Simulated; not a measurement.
# Decaying states in the gap of WSe2F2, part 3 of 3

Aim: relax a made-up compound, WSe2F2, and see how good a tunnel barrier it would be. It is built by putting Se for O in the WO2F2 structure of space group Cmcm, with the volume rescaled by atomic radii. The parent structure comes from the Materials Project.

r2SCAN DFT, plane waves, PAW files (the session's first sound run).

So far, gap on the k-mesh (eV): step 3 (the bulk crystal and its band edges, r2SCAN) 1.60; step 5 (PBE, cutoff 420 eV) 1.41.

The structure was built from a prototype and need not be the compound's stable phase.

### Step 6. Complex bands at another level, cutoff 420 eV

This step: PBE DFT, plane waves, PAW files; complex bands by layer matching along the plane's normal.

The complex bands at that level, over its own gap, at (0, 0) and (-0.5, -0.5).

File input.yaml:

```yaml
crystal:
  lattice:
    - [5.86847572, 0.0, 0.0]
    - [-1.099571676, 5.764542428, 0.0]
    - [0.0, 0.0, 8.1535464]
  atoms:
    - { symbol: W, position: [0.6547941643, 0.3452058357, 0.25] }
    - { symbol: W, position: [0.3452058357, 0.6547941643, 0.75] }
    - { symbol: Se, position: [0.7331183322, 0.7524055594, 0.75] }
    - { symbol: Se, position: [0.7524055594, 0.7331183322, 0.25] }
    - { symbol: Se, position: [0.2475944406, 0.2668816678, 0.75] }
    - { symbol: Se, position: [0.2668816678, 0.2475944406, 0.25] }
    - { symbol: F, position: [0.7558450653, 0.2441549347, 0.0540252488] }
    - { symbol: F, position: [0.7558450653, 0.2441549347, 0.4459747512] }
    - { symbol: F, position: [0.2441549347, 0.7558450653, 0.5540252488] }
    - { symbol: F, position: [0.2441549347, 0.7558450653, 0.9459747512] }
kpoints:
  mp_grid: { grid: [4, 4, 4] }
scf:
  occupations: { method: fixed }
hamiltonian:
  xc: pbe
output:
  eigenvalues: true
  transmission:
    leads: [[0, 0]]
    kpoints: [[0.0, 0.0], [-0.5, -0.5]]
    e_range: [-1.0, 2.41]
    de: 0.07
```

Run with:

```bash
$ dft run input.yaml --threads 2 --pin off --max-ram 4096MiB --backend cpu --events-out ev --progress --plain --runs-dir out
```

Numbers of over 12 decimals in the logs are rounded to 6 here.

The program printed:

```text
[...]
Crystal: 10 atoms, lattice volume = 275.827 Å³
Basis set: ecut = 420 eV, 5385 PW (Γ)
Bands: 72, of which v1, the nominal top of the filled ones, is band 60 counted from 1 (59 counted from 0)
Symmetry: 8 space group operations
[...]
k-points: 21 of 64
[...]
SCF iter   1: F=—  HF=-45880.683592 eV  |F-HF|=—  |Δ(HF+E_count)|=         —  Δρ=4.11e-3  dr2=4.23e-2  ethr=1.77e-3  ⟨swp⟩=4.2  Hψ=4639  notcnv=0  defer=171
[...]
SCF iter   9: F=-45880.687062 eV  HF=-45880.687062 eV  |F-HF|=5.60e-8  |Δ(HF+E_count)|=   4.64e-7  Δρ=3.81e-6  dr2=5.74e-8  ethr=8.33e-11  ⟨swp⟩=7.7  Hψ=6164  notcnv=0
SCF 1 converged in 9 iterations: F = -45880.687062 eV  dr2 = 5.74e-8
[...]
transmission: 14 of 28 steps passed
transmission: 28 of 28 steps passed
SCF converged after 9 iterations
Free energy (F): -45880.687062 eV
[...]
Internal energy: -45880.687062 eV  (E = F + TS)
E sigma→0 (E₀):  -45880.687062 eV
Fermi energy:    3.455764 eV
[...]
--- Band table (eV; the first three rows and the last of 21) ---
  k-point 0: bands = [... 56 lower, 2.4051, 2.5347, 2.6439, 2.6921, 5.2217, 5.3645, 5.4469, 5.9059, ... 8 higher]
  k-point 1: bands = [... 56 lower, 2.2678, 2.3241, 2.6506, 2.6832, 5.2443, 5.3482, 5.4895, 5.8019, ... 8 higher]
  k-point 2: bands = [... 56 lower, 1.9510, 1.9510, 2.6651, 2.6651, 5.2985, 5.2985, 5.6176, 5.6176, ... 8 higher]
  k-point 20: bands = [... 56 lower, 2.0991, 2.0991, 3.3936, 3.3936, 4.9266, 4.9266, 5.4772, 5.4772, ... 8 higher]
--- Transmission ---
  basis      : 299 plane waves across, 14 finite elements along
  points     : 2, as listed
[...]
crystal 0  : W2Se4F4, at the sites [0, 0], period 8.1535 Å: whole cells are its period
[...]
channels       : 0.000000e0 a spin
[...]
slowest decay  : 0.3609 /Å at (0.0000, 0.0000)
```

Wall time 1.8 min (2 threads of Arm Neoverse V2, shared host); peak memory 1.2 GiB; 3.1 min of CPU time.

This step gave:

```yaml
free_energy: -45880.6871 eV
level_to_which_the_leads_are_filled: 0.7044 eV from the Fermi level
decay_constant_at_the_filling_level_zone_centre: 0.3609 Å⁻¹
decay_constant_at_the_filling_level_slowest_listed_point: 0.3609 Å⁻¹
```

K parallel (0, 0); values up to 1.5 1/Å, a degenerate pair printed once or twice; energies at which all values exceed this have no row. Im kz of the slowest decaying states against energy, zero at the highest filled level on the SCF mesh:

```csv
energy (eV),decay 1 (Å⁻¹),decay 2 (Å⁻¹),decay 3 (Å⁻¹),decay 4 (Å⁻¹)
-1.00,0.111,0.604,0.706,0.860
-0.86,0.0971,0.196,0.477,0.708
-0.65,0.195,0.311,0.477,0.620
-0.51,0.233,0.349,0.595,0.676
-0.30,0.274,0.399,0.684,0.702
-0.16,0.295,0.427,0.697,0.723
-0.02,0.312,0.454,0.691,0.752
0.19,0.332,0.491,0.680,0.770
0.33,0.342,0.516,0.672,0.775
0.54,0.355,0.554,0.657,0.777
0.68,0.361,0.583,0.645,0.773
0.82,0.365,0.618,0.633,0.764
1.03,0.369,0.611,0.711,0.720
1.17,0.370,0.595,0.682,0.726
1.38,0.367,0.571,0.595,0.754
1.52,0.363,0.528,0.678,0.776
1.66,0.353,0.371,0.512,0.563
1.87,0.310,0.330,0.467,0.823
2.01,0.329,0.430,0.833,0.833
2.22,0.357,0.412,0.774,0.839
2.36,0.289,0.377,0.493,0.718
```

K parallel (-0.5, -0.5); values up to 1.5 1/Å, a degenerate pair printed once or twice; energies at which all values exceed this have no row. Table of Im kz of the slowest decaying states by energy, zero at the highest filled level on the SCF mesh:

```csv
energy (eV),decay 1 (Å⁻¹),decay 2 (Å⁻¹),decay 3 (Å⁻¹),decay 4 (Å⁻¹)
-1.00,0.179,0.723,0.829,0.924
-0.86,0.287,0.756,0.799,0.914
-0.65,0.0973,0.381,0.747,0.822
-0.51,0.170,0.423,0.704,0.883
-0.30,0.233,0.463,0.596,0.631
-0.16,0.247,0.263,0.473,0.728
-0.02,0.287,0.453,0.748,0.810
0.19,0.316,0.473,0.755,0.787
0.33,0.332,0.524,0.750,0.773
0.54,0.351,0.574,0.733,0.750
0.68,0.361,0.598,0.715,0.734
0.82,0.371,0.620,0.690,0.715
1.03,0.382,0.637,0.649,0.679
1.17,0.388,0.563,0.588,0.668
1.38,0.219,0.394,0.484,0.701
1.52,0.0134,0.389,0.389,0.714
1.66,0.259,0.410,0.566,0.749
1.87,0.409,0.601,0.781,0.932
2.01,0.409,0.594,0.800,0.968
2.22,0.409,0.565,0.823,0.958
2.36,0.409,0.537,0.833,0.943
```

At the listed wavevectors the last open channel is at -0.02 eV and the next at +1.45 eV on the grid. At +0.68 eV, the grid energy nearest the filling level (the middle of the gap on the SCF mesh), the slowest state at the listed wavevectors decays with κ = 0.361 Å⁻¹, its amplitude falling by e over 2.8 Å; the first such run, plane (001), gave 0.374 Å⁻¹ over as many of its listed wavevectors.

### Step 7. The same cell, other settings: output.transmission.temperature = 200.0

This step: r2SCAN DFT, plane waves, PAW files; complex bands by layer matching along the plane's normal; changed: output.transmission.temperature = 200.0.

This run repeats an earlier one, its twin (the complex run, plane (001)), with one setting changed (output.transmission.temperature; files written aside). It is meant to test how the leads' temperature enters. Where the input is shown as a difference, that is against the step before, not the twin.

input.yaml: that of step 6 with these lines changed.

```diff
@@ -21,3 +21,3 @@
 hamiltonian:
-  xc: pbe
+  xc: r2scan
 output:
@@ -26,4 +26,5 @@
     leads: [[0, 0]]
-    kpoints: [[0.0, 0.0], [-0.5, -0.5]]
-    e_range: [-1.0, 2.41]
+    kpoints: [[0.0, 0.0], [-0.5, -0.5], [0.5, 0.0]]
+    e_range: [-1.0, 2.6]
     de: 0.07
+    temperature: 200.0
```

The program printed:

```text
[...]
Crystal: 10 atoms, lattice volume = 275.827 Å³
Basis set: ecut = 500 eV, 7025 PW (Γ), exchange–correlation on 180×180×240 points (64 copies of the dense FFT grid, shifted against one another)
Bands: 72, of which v1, the nominal top of the filled ones, is band 60 counted from 1 (59 counted from 0)
Symmetry: 8 space group operations
[...]
k-points: 21 of 64
[...]
SCF iter   1: F=—  HF=-45947.935965 eV  |F-HF|=—  |Δ(HF+E_count)|=         —  Δρ=7.87e-3  dr2=2.36e-1  dr2_τ=3.07e-1  ethr=1.77e-3  ⟨swp⟩=5.0  Hψ=4667  notcnv=0  defer=187
[...]
SCF iter   9: F=-45947.975566 eV  HF=-45947.975566 eV  |F-HF|=2.28e-8  |Δ(HF+E_count)|=   1.78e-7  Δρ=2.81e-6  dr2=3.12e-8  dr2_τ=1.20e-9  ethr=8.33e-11  ⟨swp⟩=10.3  Hψ=5339  notcnv=0
SCF 1 converged in 9 iterations: F = -45947.975566 eV  dr2 = 3.12e-8
[...]
transmission: 14 of 42 steps passed
transmission: 28 of 42 steps passed
transmission: 42 of 42 steps passed
SCF converged after 9 iterations
Free energy (F): -45947.975566 eV
[...]
Internal energy: -45947.975566 eV  (E = F + TS)
E sigma→0 (E₀):  -45947.975566 eV
Fermi energy:    3.119693 eV
[...]
--- Band table (eV; the first three rows and the last of 21) ---
  k-point 0: bands = [... 56 lower, 2.0410, 2.1844, 2.2968, 2.3382, 5.0877, 5.2315, 5.3053, 5.7715, ... 8 higher]
  k-point 1: bands = [... 56 lower, 1.9005, 1.9714, 2.3023, 2.3303, 5.1103, 5.2145, 5.3493, 5.6673, ... 8 higher]
  k-point 2: bands = [... 56 lower, 1.5748, 1.5748, 2.3145, 2.3145, 5.1644, 5.1644, 5.4806, 5.4806, ... 8 higher]
  k-point 20: bands = [... 56 lower, 1.7169, 1.7169, 3.0568, 3.0568, 4.7804, 4.7804, 5.3435, 5.3435, ... 8 higher]
--- Transmission ---
  basis      : 349 plane waves across, 14 finite elements along
  points     : 3, as listed
[...]
crystal 0  : W2Se4F4, at the sites [0, 0], period 8.1535 Å: whole cells are its period
[...]
channels       : 0.000000e0 a spin
[...]
slowest decay  : 0.3744 /Å at (0.0000, 0.0000)
```

Wall time 4.1 min (2 threads); peak memory 1.9 GiB.

Numbers from this step:

```
free energy                                               : -45947.9756 eV
Fermi energy                                              : 3.120 eV
gap on the k-mesh                                         : 1.598 eV
level to which the leads are filled                       : 0.7992 eV from the Fermi level
decay constant at the filling level, zone centre          : 0.3744 Å⁻¹
decay constant at the filling level, slowest listed point : 0.3744 Å⁻¹
```

K parallel (0, 0); values up to 1.5 1/Å, a degenerate pair printed once or twice; energies at which all values exceed this have no row. Im kz of the slowest decaying states against energy, zero at the highest filled level on the SCF mesh:

```csv
energy (eV),decay 1 (Å⁻¹),decay 2 (Å⁻¹),decay 3 (Å⁻¹),decay 4 (Å⁻¹)
-1.00,0.136,0.605,0.711,0.875
-0.86,0.107,0.204,0.459,0.714
-0.72,0.176,0.296,0.405,0.580
-0.58,0.219,0.334,0.575,0.660
-0.44,0.252,0.368,0.653,0.702
-0.30,0.278,0.399,0.703,0.711
-0.16,0.298,0.427,0.707,0.740
-0.02,0.316,0.452,0.702,0.765
0.12,0.331,0.476,0.697,0.776
0.26,0.343,0.499,0.690,0.783
0.40,0.353,0.522,0.683,0.789
0.54,0.362,0.545,0.674,0.792
0.68,0.369,0.570,0.665,0.792
0.89,0.377,0.613,0.648,0.785
1.03,0.380,0.636,0.650,0.773
1.17,0.383,0.623,0.725,0.745
1.31,0.383,0.608,0.709,0.740
1.45,0.383,0.592,0.661,0.757
1.59,0.380,0.586,0.754,0.776
1.73,0.375,0.530,0.660,0.797
1.87,0.360,0.366,0.521,0.539
2.01,0.346,0.393,0.495,0.831
2.15,0.174,0.275,0.464,0.842
2.29,0.379,0.427,0.843,0.848
2.43,0.381,0.423,0.808,0.849
2.57,0.324,0.397,0.497,0.761
```

K parallel (-0.5, -0.5); values up to 1.5 1/Å, a degenerate pair printed once or twice; energies at which all values exceed this have no row. Im kz of the slowest decaying states against energy, zero at the highest filled level on the SCF mesh:

```csv
energy (eV),decay 1 (Å⁻¹),decay 2 (Å⁻¹),decay 3 (Å⁻¹),decay 4 (Å⁻¹)
-1.00,0.201,0.736,0.836,0.943
-0.86,0.295,0.766,0.807,0.934
-0.72,0.0327,0.356,0.774,0.800
-0.58,0.146,0.402,0.735,0.845
-0.44,0.199,0.435,0.688,0.902
-0.30,0.236,0.458,0.550,0.697
-0.16,0.240,0.266,0.468,0.754
-0.02,0.290,0.451,0.772,0.840
0.12,0.310,0.432,0.779,0.823
0.26,0.327,0.500,0.779,0.808
0.40,0.341,0.542,0.774,0.794
0.54,0.354,0.573,0.764,0.779
0.68,0.365,0.597,0.750,0.764
0.89,0.379,0.627,0.719,0.740
1.03,0.387,0.644,0.691,0.720
1.17,0.393,0.655,0.661,0.697
1.31,0.399,0.608,0.636,0.679
1.45,0.404,0.454,0.549,0.699
1.59,0.121,0.407,0.473,0.720
1.73,0.219,0.376,0.402,0.742
1.87,0.243,0.420,0.599,0.764
2.01,0.419,0.628,0.784,0.921
2.15,0.420,0.627,0.802,0.977
2.29,0.421,0.614,0.817,0.979
2.43,0.421,0.593,0.830,0.967
2.57,0.420,0.567,0.840,0.948
```

K parallel (0.5, 0); values up to 1.5 1/Å, a degenerate pair printed once or twice; energies at which all values exceed this have no row. Im kz of the slowest decaying states against energy, zero at the highest filled level on the SCF mesh:

```csv
energy (eV),decay 1 (Å⁻¹),decay 2 (Å⁻¹),decay 3 (Å⁻¹),decay 4 (Å⁻¹)
-1.00,0.181,0.666,0.702,0.756
-0.86,0.260,0.328,0.684,0.802
-0.72,0.0911,0.314,0.698,0.837
-0.58,0.172,0.366,0.710,0.857
-0.44,0.220,0.404,0.483,0.719
-0.30,0.255,0.435,0.552,0.727
-0.16,0.283,0.465,0.597,0.733
-0.02,0.306,0.494,0.629,0.737
0.12,0.325,0.523,0.653,0.740
0.26,0.341,0.552,0.671,0.741
0.40,0.355,0.585,0.683,0.739
0.54,0.367,0.623,0.692,0.733
0.68,0.378,0.691,0.704,0.879
0.89,0.390,0.705,0.731,0.803
1.03,0.397,0.719,0.765,0.859
1.17,0.403,0.702,0.779,0.793
1.31,0.409,0.669,0.683,0.791
1.45,0.416,0.564,0.661,0.803
1.59,0.438,0.633,0.812,0.893
1.73,0.376,0.581,0.612,0.817
1.87,0.179,0.391,0.473,0.613
2.01,0.289,0.388,0.601,0.798
2.15,0.371,0.583,0.768,0.889
2.29,0.359,0.560,0.737,0.890
2.43,0.433,0.531,0.708,0.884
2.57,0.102,0.408,0.495,0.516
```

The temperature enters the conductance and not T(E) itself. No conductance was computed here for it to change.

### Step 8. Summary of results

```yaml
band_gap: 1.60 eV
least_decay_constant_at_mid_gap_normal_to_001: 0.374 Å⁻¹
least_decay_constant_pbe: 0.361 Å⁻¹
```

What this shows: With r2SCAN, the slowest decay at the wavevectors tried is κ = 0.374 Å⁻¹, normal to (001). Through such a film the transmission near mid-gap falls as exp(−2κd), a factor of ten every 3.1 Å. A free electron under a barrier of half the gap would need a mass of 0.67 mₑ to decay at this rate. With PBE the gap goes from 1.60 to 1.41 eV and the decay constant, over the first 2 listed wavevectors, from 0.374 to 0.361 Å⁻¹. The compound is made up by substitution; its stability against other phases and against distortions of the cell's symmetry was not tested. r2SCAN still narrows gaps, if less than LDA and GGA do, so real decay constants are likely larger.

[Logs are printed without paths, hosts, clocks, repeated set-up lines and the standing remarks that a program may print on its own settings, such as how far it seeks lower states.]

[Hosts, paths, dates, database ids (printed as entryN), source tags and the programs' standing remarks are cut or masked in the printed files.]

[New means built here by substitution; the compound itself may be known and measured.]
